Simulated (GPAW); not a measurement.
# A GW chain in GPAW: CsBr (honeycomb monolayer), part 2 of 2

Aim: the G0W0 gap of CsBr (honeycomb monolayer) on LDA, step by step.

GPAW 26.7.0; LDA and many-body steps on it, plane waves. Known limits of the many-body steps: not at the basis limit; no spin-orbit coupling.

So far. Step 3 (Ground state): The gap is indirect, with the least direct gap 0.16 eV higher. Step 4 (Empty states on the mesh, 6×6×1 mesh, 357 bands): On this mesh the gap is 4.104 eV.

### 5. Screening and self-energy, 6×6×1 mesh, 161 bands, screening to 36 eV

G0W0 replaces the xc potential by the self-energy, built once from these orbitals. Only a window of levels is corrected, while the sums run over the empty bands that the input names.

This step: G0W0 on LDA, plane waves, PAW.

run.py reads:

```python
import json
import numpy as np
from gpaw.mpi import world
from gpaw.response.g0w0 import G0W0

gw = G0W0('full.gpw',
    filename='gw',
    kpts=[0, 4],
    bands=(6, 10),
    ecut=36,
    nbands=161,
    truncation='2D',
    integrate_gamma='sphere',
    q0_correction=True,
    frequencies={'type': 'nonlinear', 'domega0': 0.15, 'omega2': 15.0},
    eta=0.1,
    nblocksmax=True)
gw.calculate()
res = {mode: {k: v for k, v in r.items() if k != 'sigma_eskwn'}
       for mode, r in gw.all_results.items()}

if world.rank == 0:
    with open('result.json', 'w') as f:
        json.dump(res, f, default=lambda x: x.tolist())
```

The run is started by

```sh
$ mpirun -n 4 gpaw python run.py
```

Numbers of over 12 decimals in the logs are rounded to 6 here.

The program printed:

```text
Using integrator: PointIntegrator
NonLinearFrequencyDescriptor(from 0.000 to 58.382 eV, 150 points)
Nonperiodic BCs:  [False False  True]
Using integrator: PointIntegrator
NonLinearFrequencyDescriptor(from 0.000 to 58.382 eV, 150 points)
Nonperiodic BCs:  [False False  True]
Applying analytical 2D correction to W:
    Evaluating Gamma point contribution to W on a 13x13x1 grid
  ___  _ _ _
 |   || | | |
 | | || | | |
 |__ ||_____|
 |___|

BZ k-points: Symmetries present (total): 6

  [... matrices ...]
36 k-points: 6 x 6 x 1 Monkhorst-Pack grid + [1/12,1/12,0.000000]
7 k-points in the irreducible part of the Brillouin zone
       k-points in crystal coordinates                weights
   0:     0.00000000    0.00000000    0.00000000          1/36
   1:     0.16666667    0.00000000    0.00000000          6/36
   2:     0.33333333   -0.16666667    0.00000000          6/36
   3:     0.33333333    0.00000000    0.00000000          6/36
   4:     0.33333333    0.33333333    0.00000000          2/36
   5:     0.50000000    0.33333333    0.00000000         12/36
   6:     0.50000000    0.50000000    0.00000000          3/36

Distributing spins, k-points and bands (1 x 2 x 4) over 1 process
Number of blocks: 4

Quasi particle states:
k-points (IBZ indices): [0, 4]
Band range: (6, 10)
  [... matrices ...]
Computational parameters:
Plane wave cut-off: 36 eV
Number of bands: 161
Coulomb cutoff: 2D
Broadening: 0.1 eV

fxc modes: GW
Kernel: RPA
Using full-frequency real axis integration
Summing all q:

Calculating screened Coulomb potential
2D Coulomb truncation
NonLinearFrequencyDescriptor(from 0.000 to 58.382 eV, 150 points)
Removing empty qpoint cache files...

Calculating chi0 body with:
    Ground state adapter containing:
    Number of spins: 1
    Number of kpoints: 36
    Number of irreducible kpoints: 7
    Number of completely occupied states: 8
    Number of partially occupied states: 8
    Occupied states memory: 6.15234375 M / cpu

    Linear response parametrization:
    q_c: [1.3877787807814457e-17, 1.3877787807814457e-17, 0.0]
    Number of frequency points: 150
    Planewave cutoff: 36.0
    Number of bands: 161
    Number of planewaves: 161
    Broadening (eta): 0.1
    comm.size: 4
    kncomm.size: 1
    blockcomm.size: 4

    Memory estimate of potentially large arrays:
        chi0_wGG: 14.832115 M / cpu
Integrating chi0 body.

Symmetries of q_c:
    Direct symmetries (Uq -> q): 6
    Indirect symmetries (TUq -> q): 6
In total 12 allowed symmetries.

  [... matrices ...]
7 groups of equivalent kpoints. 80.555556% reduction.

Integral kind: spectral function
Integrating chi0 head and wings.

Symmetries of q_c:
    Direct symmetries (Uq -> q): 6
    Indirect symmetries (TUq -> q): 6
In total 12 allowed symmetries.

  [... matrices ...]
7 groups of equivalent kpoints. 80.555556% reduction.

Integral kind: spectral function wings

Calculating chi0 body with:
    Ground state adapter containing:
    Number of spins: 1
    Number of kpoints: 36
    Number of irreducible kpoints: 7
    Number of completely occupied states: 8
    Number of partially occupied states: 8
[... the further q-points ...]

Results:
f:      Occupation numbers
eps:     KS-eigenvalues [eV]
vxc:     KS vxc [eV]
exx:     Exact exchange [eV]
sigma:   Self-energies [eV]
dsigma:  Self-energy derivatives
Z:       Renormalization factors
qp:      QP-energies [eV]

k-point 0 (0): (0.000, 0.000, 0.000)                GW
band       f     eps     vxc     exx   sigma  dsigma       Z      qp
                                                                   GW
   6   1.000  -4.243 -14.893 -18.575   1.488  -0.221   0.819  -6.039
   7   1.000  -4.018 -14.594 -18.393   1.476  -0.205   0.830  -5.945
   8   0.000   0.247  -4.445  -1.755  -1.318  -0.089   0.919   1.507
   9   0.000   1.924  -3.903  -1.669  -1.094  -0.079   0.927   2.981

k-point 1 (4): (0.333, 0.333, 0.000)                GW
band       f     eps     vxc     exx   sigma  dsigma       Z      qp
                                                                   GW
   6   1.000  -4.096 -14.385 -18.202   1.470  -0.217   0.822  -6.024
   7   1.000  -3.857 -15.779 -19.356   1.498  -0.188   0.842  -5.606
   8   0.000   1.491  -6.250  -2.818  -1.574  -0.119   0.893   3.152
   9   0.000   1.864  -5.635  -2.337  -1.462  -0.103   0.907   3.529
```

The job ended after 87 s (4 MPI ranks of Arm Neoverse V1, shared host; peak memory 2 GiB; 5.8 min of CPU time).

Numbers from this step:

```
G0W0 gap on the points computed              : 7.113 eV
least direct G0W0 gap on the computed points : 7.453 eV
Z at the valence top                         : 0.8417
Z at the conduction bottom                   : 0.9185
starting gap on the mesh                     : 4.104 eV
k of the valence top                         : 0.3333, 0.3333, 0
k of the conduction bottom                   : 0, 0, 0
```

The gap on the mesh goes from 4.10 eV to 7.11 eV, a correction of +3.01 eV.

Limits: finite bands, cutoff and mesh; no spin-orbit coupling. v1 is the top filled band, c1 the lowest empty one. Levels before and after the correction, in eV, zero at the valence-band top of each column:

```csv
,conduction bottom,valence top
Kohn-Sham,4.10,0.00
G0W0,7.11,0.00
```

```csv
,level,energy (eV)
Kohn-Sham,Γ v2,-0.386
Kohn-Sham,Γ v1,-0.161
Kohn-Sham,Γ c1,4.104
Kohn-Sham,Γ c2,5.781
Kohn-Sham,(0.333 0.333 0) v2,-0.239
Kohn-Sham,(0.333 0.333 0) v1,0.000
Kohn-Sham,(0.333 0.333 0) c1,5.348
Kohn-Sham,(0.333 0.333 0) c2,5.720
G0W0,Γ v2,-0.433
G0W0,Γ v1,-0.339
G0W0,Γ c1,7.113
G0W0,Γ c2,8.587
G0W0,(0.333 0.333 0) v2,-0.418
G0W0,(0.333 0.333 0) v1,0.000
G0W0,(0.333 0.333 0) c1,8.757
G0W0,(0.333 0.333 0) c2,9.135
```

### 6. Where the time went

Times are wall times on 4 MPI ranks of Arm Neoverse V1, shared host, good to a factor of about two.

```csv
step,time,share,memory (GiB)
relaxation,42 s,9 %,1.2
ground state,10 s,2 %,0.84
empty states on the mesh,5.2 min,69 %,1.8
screening and self-energy,87 s,19 %,2.0
```

### 7. Outcome

| Item | Value |
| --- | --- |
| LDA gap | 4.10 eV, indirect |
| G0W0 gap on the mesh | 7.11 eV |
| GW settings | 6×6×1 mesh, 161 bands, screening to 36 eV, full frequency, Hilbert transform |
| known limits | not at the basis limit; no spin-orbit coupling |

**Reading.** G0W0 moves the gap on the mesh from 4.10 eV to 7.11 eV (+3.01 eV), with Z of 0.84 and 0.92 at the edges. Only 2 of the mesh's irreducible points were corrected, so a valley elsewhere could overtake. The dearest step here is «empty states on the mesh». Bands and cutoff are finite, so the gap is not at the basis limit. The miss can reach some tenths of an eV and take either sign; the mesh is an error of its own. These stock PAW sets were not made for GW; the filled d or f shell of Br lies in the frozen core, which bears on start and correction. In the G0W0 run levels were corrected at 2 k points alone, so a gap called «on the mesh» is the least over those, and an edge elsewhere would be missed. Mesh or cutoff lie under what a gap needs, so these runs test behaviour and cost; their gaps are not to be quoted. The many-body steps are scalar-relativistic: spin-orbit coupling is not in them.

[Paths, hosts, dates, memory and timing lines, banners, echoed tables and standing remarks are left out of the program output.]

[Logs are printed without paths, hosts, clocks, repeated set-up lines and the standing remarks that a program may print on its own settings, such as how far it seeks lower states.]

[Runs of the session that timed out or met a known fault of the program may be left out.]

[Hosts, paths, dates, database ids (printed as entryN), source tags and the programs' standing remarks are cut or masked in the printed files.]
